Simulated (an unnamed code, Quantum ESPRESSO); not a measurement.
# Ballistic conductance of 12 atomic-chain junctions in two codes

Do pwcond's layer matching and a second code's give the same conductance at the Fermi level?

How it was computed: Quantum ESPRESSO 7.5 (pw.x, pwcond.x; lead and junction from one periodic cell, ewind 4 Ry, epsproj 1e-5, nz1 7) and the unnamed code (PAW) on the same atoms. Geometries are as built. G counts both spins, in G₀ = 2e²/h = 77.48 µS.

The runs side by side:

| junction | level of pw.x | lead channels per spin | pwcond (G₀) | unnamed code (G₀) | ratio | resistance (kΩ) |
| --- | --- | --- | --- | --- | --- | --- |
| Mo chain with one atom pushed 0.5 Å aside at constant bond length | LDA, GBRV ultrasoft | 6.00 | 5.95 | 5.95 | 1.00 | 2.17 |
| Ir chain with one bond drawn out by 0.3 Å | PBE, GBRV ultrasoft | 6.00 | 5.58 | 5.48 | 1.02 | 2.31 |
| W chain with one bond drawn out by 0.3 Å | LDA, JTH PAW | 6.00 | 5.27 | 5.23 | 1.01 | 2.45 |
| Nb chain with one atom pushed 1.0 Å aside at constant bond length | PBE, GBRV ultrasoft | 6.00 | 5.15 | 5.11 | 1.01 | 2.51 |
| Ru chain with one atom pushed 1.0 Å aside at constant bond length | PBE, GBRV ultrasoft | 6.00 | 4.19 | 4.08 | 1.03 | 3.08 |
| Pd chain with one atom pushed 0.5 Å aside at constant bond length | PBE, GBRV ultrasoft | 4.00 | 3.9 | 3.9 | 1.00 | 3.31 |
| W chain with one bond drawn out by 0.6 Å | PBE, JTH PAW | 6.00 | 3.75 | 3.64 | 1.03 | 3.44 |
| Ir chain with a S atom on top of one atom | PBE, GBRV ultrasoft | 6.00 | 3.74 | 3.47 | 1.08 | 3.45 |
| Ru chain with a N atom on top of one atom | PBE, GBRV ultrasoft | 6.00 | 3.67 | 3.56 | 1.03 | 3.52 |
| Rh chain with one atom pushed 0.5 Å aside at constant bond length ‡ | PBEsol, GBRV ultrasoft | 5.00 | 3.57 | 3.76 | 0.95 | 3.61 |
| Rh chain with one Pt atom in line | PBE, GBRV ultrasoft | 4.00 | 3.54 | 3.52 | 1.01 | 3.65 |
| Co chain with one atom pushed 0.5 Å aside at constant bond length † | LDA, GBRV ultrasoft | - | 3.42 | 3.41 | 1.00 | 3.77 |

**Reading.** The conductance spans 3.42 to 5.95 G₀. The codes agree within 5 % on 11 and within 15 % on 12 of 12 junctions; the widest gap is a ratio of 1.08 (Ir chain with a S atom on top of one atom). By hand, for the first row: R = 12.906 kΩ / 5.95 = 2.17 kΩ.

**Limits.** ‡ marks rows that fail one of these tests: mean channel counts within 15 %, counts alike on 88 % of the mesh's weight, T within a factor of two, a step under 100 meV across the lead's period. They stay in the counts above, and unmarked rows can lie close to these limits. † keeps a magnetic moment. Rows without a moment ran or ended unpolarised, and spin-orbit coupling is left out; chains of 4d and 5d metals may be magnetic. Leads are short and chains strain pwcond's reduced basis. Rows were grouped by the size of G.

Measured cost of this study's runs, whether or not they are used above, on shared hosts:

| program | run | level | formula | atoms | k-mesh | cutoff | hardware | runs | wall time |
| --- | --- | --- | --- | --- | --- | --- | --- | --- | --- |
| unnamed code | SCF and transmission | LDA | Mo; W | 14 to 15 | 1×1×4 | 420 eV | 4 threads of Arm Neoverse V2 | 2 | 49 to 54 s each |
| unnamed code | SCF and transmission | PBE | various | 14 to 16 | 1×1×4 | 420 eV | 4 threads of Arm Neoverse V2 | 5 | 40 s to 1.7 min each |
| unnamed code | SCF and transmission | PBE | Ru; Pd; W | 14 to 15 | 1×1×4 | 420 eV | 4 threads of Arm Neoverse N1 | 3 | 1.7 to 12 min each |
| unnamed code | SCF and transmission | PBEsol | Rh | 15 | 1×1×4 | 420 eV | 4 threads of AMD EPYC 7B13 (Zen 3) | 1 | 69 s |
| unnamed code | SCF and transmission | LDA, spin-polarised | Co | 11 | 1×1×4 | 420 eV | 4 threads of AMD EPYC 7B13 (Zen 3) | 1 | 1.7 min |

Each time is that of one step. Some steps read the files of earlier runs, which need not all be listed here.
